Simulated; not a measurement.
Records of electronic-structure calculations.

## Gap series from Pd(110) / 4.75 Å vacuum / Pd(110)

The cell holds 34 atoms: 34 Pd. Cell: a = 2.751 Å, b = 3.890 Å, c = 62.758 Å, α = 90.0°, β = 90.0°, γ = 90.0°. It derives from Pd. Regions: left lead, 17 atoms (17 Pd); right lead, 17 atoms (17 Pd). Vacuum lies along c.

* method: plane-wave DFT, PBEsol, PAW files; density and current solved under bias between two reservoirs (Landauer), atoms on ideal sites; PAW set soft_1
* program: unnamed code
* settings of one run: cutoff 420 eV, 7×5×1 k-mesh, Fermi-Dirac occupations, smearing width 0.1 eV, left face Pd(110), right face Pd(110), gap 4.75 A, plane to plane, PAW set soft 1
* cost: 3 runs, 1.5 h in all on 4 threads of Arm Neoverse V1, shared host (the runs of this entry)
* notes: The program’s warnings: xc potential rough in thin density. On every other k-point the current at 3.25 Å differs by up to 4.1 % (at 0.6 V), a sign, though no proof, that the mesh serves.
* I/V at 0.6 V, gap 3.25 Å: 0.5849 G0 per cell
* I/V at 0.6 V, gap 4.75 Å: 0.09947 G0 per cell
* I/V at 0.6 V, gap 6.5 Å: 0.003048 G0 per cell
* decay constant β over all gaps: 1.63 Å⁻¹
* decay constant β between the two widest gaps: 1.99 Å⁻¹
* apparent barrier ħ²β²/8m from the widest gaps: 3.78 eV

Between the two widest gaps the current (at 0.6 V) falls by a factor of 7.3 per ångström (β = 2.0 Å⁻¹), an apparent barrier of 3.8 eV. The gaps are counted from plane to plane of nuclei.

[Hosts, paths, dates, database ids (printed as entryN), source tags and the programs' standing remarks are cut or masked in the printed files.]
